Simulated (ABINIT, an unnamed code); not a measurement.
Entries from a set of simulations; values are calculated unless marked as measured.

```cif
data_sngese3
_symmetry_space_group_name_H-M 'Pm-3m'
_symmetry_Int_Tables_number 221
_cell_length_a 4.9028
_cell_length_b 4.9028
_cell_length_c 4.9028
_cell_angle_alpha 90.000
_cell_angle_beta 90.000
_cell_angle_gamma 90.000
_cell_volume 117.85
loop_
_atom_site_label
_atom_site_type_symbol
_atom_site_symmetry_multiplicity
_atom_site_Wyckoff_symbol
_atom_site_fract_x
_atom_site_fract_y
_atom_site_fract_z
_atom_site_occupancy
Sn1 Sn 1 a 0.00000 0.00000 0.00000 1
Ge1 Ge 1 b 0.50000 0.50000 0.50000 1
Se1 Se 3 c 0.50000 0.50000 0.00000 1
_calc_subject 'SnGeSe3 (Pm-3m): zone-centre phonons'
_calc_method 'DFT LDA, scalar-relativistic, plane waves, HGH norm-conserving pseudopotentials'
_calc_program 'ABINIT 10.8.3'
_calc_settings_of_one_run 'cutoff 26 Ha, 6×6×6 k-mesh, ecutsm 3 Ha, nonlocal form spherical harmonics, Gaussian occupations, smearing width 0.01 Ha, q point (0, 0, 0), tolvrs 1.00e-10'
_calc_notes 'The structure was built from a prototype and need not be the compound’s stable phase. The program’s warnings: Pseudopotential file pspxc: 1, not equal TO input ixc: 7 
. The HGH files keep few electrons and have no core correction, which is cheap but rough for Ge and Sn. In a metal the frequencies hang on the k mesh and the smearing, most of all near Kohn anomalies.'
_calc_space_group_after_relaxation 'Pm-3m'
_calc_volume_per_atom '23.6 Å³'
_calc_highest_optical_zone_centre_mode_no_lo_to_term '207.4 cm⁻¹'
_calc_lowest_optical_zone_centre_mode '-112.8 cm⁻¹'
_calc_imaginary_optical_modes_at_the_zone_centre_no_q_mesh_in_this_session 'yes'
```

Measured cost of this study's runs, whether or not they are used above (LDA, SnGeSe3, 5 atoms), on shared hosts:

| program | run | k-mesh | cutoff | hardware | wall time |
| --- | --- | --- | --- | --- | --- |
| unnamed code | SCF | 4×4×4 | 1170.1 eV | 4 threads of Arm Neoverse V1 | 3.6 s |
| unnamed code | cell relaxation | 6×6×6 | 1170.1 eV | 4 threads of Arm Neoverse V1 | 25 s |

Each time is that of one step. Some steps read the files of earlier runs, which need not all be listed here.

[Host names and launcher messages were left out of these logs when they were recorded.]

[Logs are printed without paths, hosts, clocks, repeated set-up lines and the standing remarks that a program may print on its own settings, such as how far it seeks lower states.]

[Hosts, paths, dates, database ids (printed as entryN), source tags and the programs' standing remarks are cut or masked in the printed files.]
